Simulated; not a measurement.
## linear Cr chain under tension and compression

Wanted: energy, moment and open channels of the linear Cr chain from 12 % compression to 30 % stretch.

Main program and level: unnamed code; DFT PBE, plane waves, PAW; relaxation of a chain's period, in the first sound run; inputs show where later runs differ.

Report form: the programs' logs are mostly left out.

**1. Set-up**

The cell holds 1 atom: 1 Cr. Cell: a = 7.500 Å, b = 7.500 Å, c = 2.585 Å, α = 90.0°, β = 90.0°, γ = 90.0°. Vacuum lies along a and b. The structure's axis is c.

**2. Relaxing the period**

Band widths follow the bond lengths, so the chain is relaxed first. The atoms and the third cell vector are free; the box across stays fixed as vacuum. Moments are seeded so that a magnetic state can form if it lies lower. A Fermi-Dirac smearing is set since the result may be a metal. The pressure printed is a third of the stress's trace over the whole box, vacuum included; only the stress along the axis is relaxed.

input.yaml

```yaml
crystal:
  lattice:
    - [7.5, 0.0, 0.0]
    - [0.0, 7.5, 0.0]
    - [0.0, 0.0, 2.5854]
  atoms:
    - { symbol: Cr, position: [0.5, 0.5, 0.0], spin: 5.0 }
magnetization:
  spin_polarized: true
kpoints:
  mp_grid: { grid: [1, 1, 31] }
scf:
  occupations: { method: fermi_dirac, width: 0.05 }
hamiltonian:
  xc: pbe
relax:
  cell: { fix: [a, b, alpha, beta, gamma] }
  max_steps: 60
```

Started as:

```sh
dft run input.yaml --threads 4 --pin off --max-ram 8192MiB --backend cpu --events-out ev --progress --plain --runs-dir out
```

It took 7.3 s on 4 threads of Arm Neoverse V1, shared host; peak memory 0.43 GiB; 25 s of CPU time.

The steps of the relaxation:

| step | energy less that of the first step (eV) | largest force component (eV/Å) | pressure (GPa) | volume (Å³) |
| --- | --- | --- | --- | --- |
| 1 | 0.0000 | 0.0000 | 0.63 | 145.43 |
| 2 | -0.0532 | 0.0000 | 0.18 | 150.93 |
| 3 | -0.0667 | 0.0000 | -0.06 | 154.82 |
| 4 | -0.0676 | 0.0000 | -0.13 | 156.20 |
| 5* | -0.0690 | 0.0000 | -0.11 | 156.20 |

Relaxation steps marked * repeat the geometry before them on a plane-wave basis chosen anew for their cell, so energy and pressure can jump there.

| cell as run | before | after | change |
| --- | --- | --- | --- |
| c (Å) | 2.585 | 2.777 | +7.4 % |

Final coordinates:

```cif
data_structure
_symmetry_space_group_name_H-M 'P 1'
_symmetry_Int_Tables_number 1
_cell_length_a 7.5000
_cell_length_b 7.5000
_cell_length_c 2.7769
_cell_angle_alpha 90.000
_cell_angle_beta 90.000
_cell_angle_gamma 90.000
_cell_volume 156.20
loop_
_atom_site_label
_atom_site_type_symbol
_atom_site_fract_x
_atom_site_fract_y
_atom_site_fract_z
_atom_site_occupancy
Cr1 Cr 0.50000 0.50000 0.00000 1
```

This step gave:

- energy at zero smearing: -3374.3259 eV
- total moment: 5.081 μB
- absolute moment: 5.082 μB
- cell length along the wire: 2.777 Å

Site moment by atom:

| atom | site moment (μB) |
| --- | --- |
| Cr1 | 4.18 |

The cell's length comes to 2.777 Å with an absolute moment of 5.08 μB a cell.

**3. The chain at a fixed length, period over the relaxed period 0.88, k-mesh 1×1×33**

This step: DFT PBE, plane waves, PAW; channels and complex bands of a perfect chain.

The period is set to 0.88 times the relaxed one: shorter bonds widen the bands.

The cell differs from the one that the last finished run ended in (c 2.777 → 2.444 Å).

input.yaml, the sections that differ from step 2:

```yaml
crystal:
  lattice:
    - [7.5, 0.0, 0.0]
    - [0.0, 7.5, 0.0]
    - [0.0, 0.0, 2.4437072762]
  atoms:
    - { symbol: Cr, position: [0.5, 0.5, 0.0], spin: 4.18 }
kpoints:
  mp_grid: { grid: [1, 1, 33] }
output:
  transmission:
    e_range: [-2, 2]
    de: 0.035
    kmesh: [1, 1]
    reduced_basis: true
    leads: [[0, 0]]
  stress: true
# magnetization, scf, hamiltonian: as in step 2
# relax: removed
```

The job ended after 28 s (4 threads; peak memory 0.59 GiB; 99 s of CPU time).

Numbers from this step:

```
energy at zero smearing                                   : -3374.0850 eV
total moment                                              : 5.037 μB
absolute moment                                           : 5.038 μB
channels at the energy nearest the Fermi level, spin up   : 3
channels at the energy nearest the Fermi level, spin down : 1
conductance of the lead as this run defines it            : 1.999 G₀
band gap                                                  : 0 eV
```

Open channels of the lead against energy, zero at the Fermi level:

```
energy (eV)  spin up  spin down
     -2.000        4          0
     -1.790        4          1
     -1.615        4          1
     -1.405        6          1
     -1.195        6          1
     -0.985        6          1
     -0.810        6          1
     -0.600        4          1
     -0.390        4          1
     -0.215        3          1
     -0.005        3          1
      0.205        1          1
      0.415        1          1
      0.590        1          1
      0.800        1          4
      1.010        3          4
      1.185        3          4
      1.395        3          4
      1.605        3          4
      1.815        3          4
```

Site moment by atom:

```
atom  site moment (μB)
 Cr1              3.84
```

At the computed energy nearest the Fermi level there are 3 spin-up and 1 spin-down channels, and the thermal average gives 2.00 G₀.

**4. At a set period, period over the relaxed period 0.92, k-mesh 1×1×32**

The period is set to 0.92 times the relaxed one: shorter bonds widen the bands.

The cell differs from the one that the last finished run ended in (c 2.444 → 2.555 Å).

input.yaml, as its differences from that of step 3:

```diff
@@ -4,3 +4,3 @@
     - [0.0, 7.5, 0.0]
-    - [0.0, 0.0, 2.4437072762]
+    - [0.0, 0.0, 2.5547848797]
   atoms:
@@ -10,3 +10,3 @@
 kpoints:
-  mp_grid: { grid: [1, 1, 33] }
+  mp_grid: { grid: [1, 1, 32] }
 scf:
```

The job ended after 26 s (4 threads; peak memory 0.52 GiB; 94 s of CPU time).

At the computed energy nearest the Fermi level there are 3 spin-up and 1 spin-down channels, and the thermal average gives 2.00 G₀.

**5. At a set period, period over the relaxed period 0.96, k-mesh 1×1×31**

The period is set to 0.96 times the relaxed one: shorter bonds widen the bands.

The cell differs from the one that the last finished run ended in (c 2.555 → 2.666 Å).

input.yaml, as its differences from that of step 4:

```diff
@@ -4,3 +4,3 @@
     - [0.0, 7.5, 0.0]
-    - [0.0, 0.0, 2.5547848797]
+    - [0.0, 0.0, 2.6658624832]
   atoms:
@@ -10,3 +10,3 @@
 kpoints:
-  mp_grid: { grid: [1, 1, 32] }
+  mp_grid: { grid: [1, 1, 31] }
 scf:
```

The job ended after 20 s (4 threads; peak memory 0.5 GiB; 73 s of CPU time).

At the computed energy nearest the Fermi level there are 3 spin-up and 1 spin-down channels, and the thermal average gives 1.99 G₀.

**6. At a set period, period over the relaxed period 1, k-mesh 1×1×29**

The period is set to 1.0 times the relaxed one, as the point of reference.

input.yaml, as its differences from that of step 5:

```diff
@@ -4,3 +4,3 @@
     - [0.0, 7.5, 0.0]
-    - [0.0, 0.0, 2.6658624832]
+    - [0.0, 0.0, 2.7769400866]
   atoms:
@@ -10,3 +10,3 @@
 kpoints:
-  mp_grid: { grid: [1, 1, 31] }
+  mp_grid: { grid: [1, 1, 29] }
 scf:
```

Run time: 19 s. Hardware: 4 threads; peak memory 0.48 GiB; 70 s of CPU time.

Open channels of the lead against energy, zero at the Fermi level:

```
energy (eV)  spin up  spin down
     -2.000        1          0
     -1.895        1          0
     -1.790        1          0
     -1.685        1          0
     -1.615        1          0
     -1.510        3          0
     -1.405        3          0
     -1.300        4          0
     -1.195        4          1
     -1.090        4          1
     -0.985        4          1
     -0.915        4          1
     -0.810        6          1
     -0.705        6          1
     -0.600        6          1
     -0.495        4          1
     -0.390        4          1
     -0.285        4          1
     -0.215        3          1
     -0.110        3          1
     -0.005        3          1
      0.100        1          1
      0.205        1          1
      0.310        1          1
      0.415        1          1
      0.485        1          1
      0.590        1          1
      0.695        1          1
      0.800        1          1
      0.905        1          1
      1.010        1          1
      1.115        1          1
      1.185        1          1
      1.290        1          1
      1.395        1          1
      1.500        1          1
      1.605        3          1
      1.710        3          4
      1.815        2          4
      1.885        2          4
```

At the computed energy nearest the Fermi level there are 3 spin-up and 1 spin-down channels, and the thermal average gives 1.95 G₀.

**7. The chain at a fixed length, period over the relaxed period 1.04, k-mesh 1×1×28**

The period is set to 1.04 times the relaxed one: longer bonds narrow the bands.

The cell differs from the one that the last finished run ended in (c 2.777 → 2.888 Å).

input.yaml, as its differences from that of step 6:

```diff
@@ -4,3 +4,3 @@
     - [0.0, 7.5, 0.0]
-    - [0.0, 0.0, 2.7769400866]
+    - [0.0, 0.0, 2.8880176901]
   atoms:
@@ -10,3 +10,3 @@
 kpoints:
-  mp_grid: { grid: [1, 1, 29] }
+  mp_grid: { grid: [1, 1, 28] }
 scf:
```

It took 14 s on 4 threads; peak memory 0.43 GiB.

At the computed energy nearest the Fermi level there are 3 spin-up and 1 spin-down channels, and the thermal average gives 1.92 G₀. The change of length costs 0.018 eV a cell and leaves an absolute moment of 5.10 μB a cell.

Between step 3 and this run (period over the relaxed period 1.04 and k-mesh 1×1×28) the value for the conductance of the lead as this run defines it moves from 2.00 G₀ to 1.92 G₀ (-4 %).

**8. At a set period, period over the relaxed period 1.08, k-mesh 1×1×27**

The period is set to 1.08 times the relaxed one: longer bonds narrow the bands.

The cell differs from the one that the last finished run ended in (c 2.888 → 2.999 Å).

input.yaml, as its differences from that of step 7:

```diff
@@ -4,3 +4,3 @@
     - [0.0, 7.5, 0.0]
-    - [0.0, 0.0, 2.8880176901]
+    - [0.0, 0.0, 2.9990952936]
   atoms:
@@ -10,3 +10,3 @@
 kpoints:
-  mp_grid: { grid: [1, 1, 28] }
+  mp_grid: { grid: [1, 1, 27] }
 scf:
```

Run time: 13 s. Hardware: 4 threads; peak memory 0.43 GiB.

At the computed energy nearest the Fermi level there are 3 spin-up and 1 spin-down channels, and the thermal average gives 1.74 G₀. The change of length costs 0.055 eV a cell and leaves an absolute moment of 5.13 μB a cell.

Between step 3 and this run (period over the relaxed period 1.08 and k-mesh 1×1×27) the value for the conductance of the lead as this run defines it moves from 2.00 G₀ to 1.74 G₀ (-13 %).

**9. The chain at a fixed length, period over the relaxed period 1.13, k-mesh 1×1×26**

The period is set to 1.13 times the relaxed one: longer bonds narrow the bands.

The cell differs from the one that the last finished run ended in (c 2.999 → 3.138 Å).

input.yaml, as its differences from that of step 8:

```diff
@@ -4,3 +4,3 @@
     - [0.0, 7.5, 0.0]
-    - [0.0, 0.0, 2.9990952936]
+    - [0.0, 0.0, 3.1379422979]
   atoms:
@@ -10,3 +10,3 @@
 kpoints:
-  mp_grid: { grid: [1, 1, 27] }
+  mp_grid: { grid: [1, 1, 26] }
 scf:
```

Run time: 14 s. Hardware: 4 threads; peak memory 0.43 GiB; 49 s of CPU time.

Table of open channels of the lead by energy, zero at the Fermi level:

| energy (eV) | spin up | spin down |
| --- | --- | --- |
| -2.000 | 1 | 0 |
| -1.895 | 1 | 0 |
| -1.790 | 1 | 0 |
| -1.685 | 1 | 0 |
| -1.615 | 1 | 0 |
| -1.510 | 1 | 0 |
| -1.405 | 1 | 0 |
| -1.300 | 1 | 0 |
| -1.195 | 1 | 0 |
| -1.090 | 1 | 0 |
| -0.985 | 1 | 0 |
| -0.915 | 3 | 0 |
| -0.810 | 4 | 0 |
| -0.705 | 4 | 1 |
| -0.600 | 4 | 1 |
| -0.495 | 6 | 1 |
| -0.390 | 6 | 1 |
| -0.285 | 4 | 1 |
| -0.215 | 3 | 1 |
| -0.110 | 3 | 1 |
| -0.005 | 3 | 1 |
| 0.100 | 1 | 1 |
| 0.205 | 1 | 1 |
| 0.310 | 1 | 1 |
| 0.415 | 1 | 1 |
| 0.485 | 1 | 1 |
| 0.590 | 1 | 1 |
| 0.695 | 1 | 1 |
| 0.800 | 1 | 1 |
| 0.905 | 1 | 1 |
| 1.010 | 1 | 1 |
| 1.115 | 1 | 1 |
| 1.185 | 1 | 1 |
| 1.290 | 1 | 1 |
| 1.395 | 1 | 1 |
| 1.500 | 1 | 1 |
| 1.605 | 0 | 1 |
| 1.710 | 0 | 1 |
| 1.815 | 0 | 1 |
| 1.885 | 0 | 1 |

At the computed energy nearest the Fermi level there are 3 spin-up and 1 spin-down channels, and the thermal average gives 1.57 G₀. The change of length costs 0.119 eV a cell and leaves an absolute moment of 5.18 μB a cell.

Between step 3 and this run (period over the relaxed period 1.13 and k-mesh 1×1×26) the value for the conductance of the lead as this run defines it moves from 2.00 G₀ to 1.57 G₀ (-22 %).

**10. The chain at a fixed length, period over the relaxed period 1.2, k-mesh 1×1×25**

The period is set to 1.2 times the relaxed one: longer bonds narrow the bands.

The cell differs from the one that the last finished run ended in (c 3.138 → 3.332 Å).

input.yaml, as its differences from that of step 9:

```diff
@@ -4,3 +4,3 @@
     - [0.0, 7.5, 0.0]
-    - [0.0, 0.0, 3.1379422979]
+    - [0.0, 0.0, 3.332328104]
   atoms:
@@ -10,3 +10,3 @@
 kpoints:
-  mp_grid: { grid: [1, 1, 26] }
+  mp_grid: { grid: [1, 1, 25] }
 scf:
```

It took 18 s on 4 threads; peak memory 0.44 GiB; 61 s of CPU time.

At the computed energy nearest the Fermi level there are 1 spin-up and 1 spin-down channels, and the thermal average gives 1.23 G₀. The change of length costs 0.229 eV a cell and leaves an absolute moment of 5.29 μB a cell.

Between step 3 and this run (period over the relaxed period 1.2 and k-mesh 1×1×25) the value for the conductance of the lead as this run defines it moves from 2.00 G₀ to 1.23 G₀ (-38 %).

**11. At a set period, period over the relaxed period 1.3, k-mesh 1×1×23**

The period is set to 1.3 times the relaxed one: longer bonds narrow the bands.

The cell differs from the one that the last finished run ended in (c 3.332 → 3.610 Å).

input.yaml, as its differences from that of step 10:

```diff
@@ -4,3 +4,3 @@
     - [0.0, 7.5, 0.0]
-    - [0.0, 0.0, 3.332328104]
+    - [0.0, 0.0, 3.6100221126]
   atoms:
@@ -10,3 +10,3 @@
 kpoints:
-  mp_grid: { grid: [1, 1, 25] }
+  mp_grid: { grid: [1, 1, 23] }
 scf:
```

Run time: 17 s. Hardware: 4 threads; peak memory 0.44 GiB.

(Part 1 of 2 ends here.)

[Logs are printed without paths, hosts, clocks, repeated set-up lines and the standing remarks that a program may print on its own settings, such as how far it seeks lower states.]

[Hosts, paths, dates, database ids (printed as entryN), source tags and the programs' standing remarks are cut or masked in the printed files.]
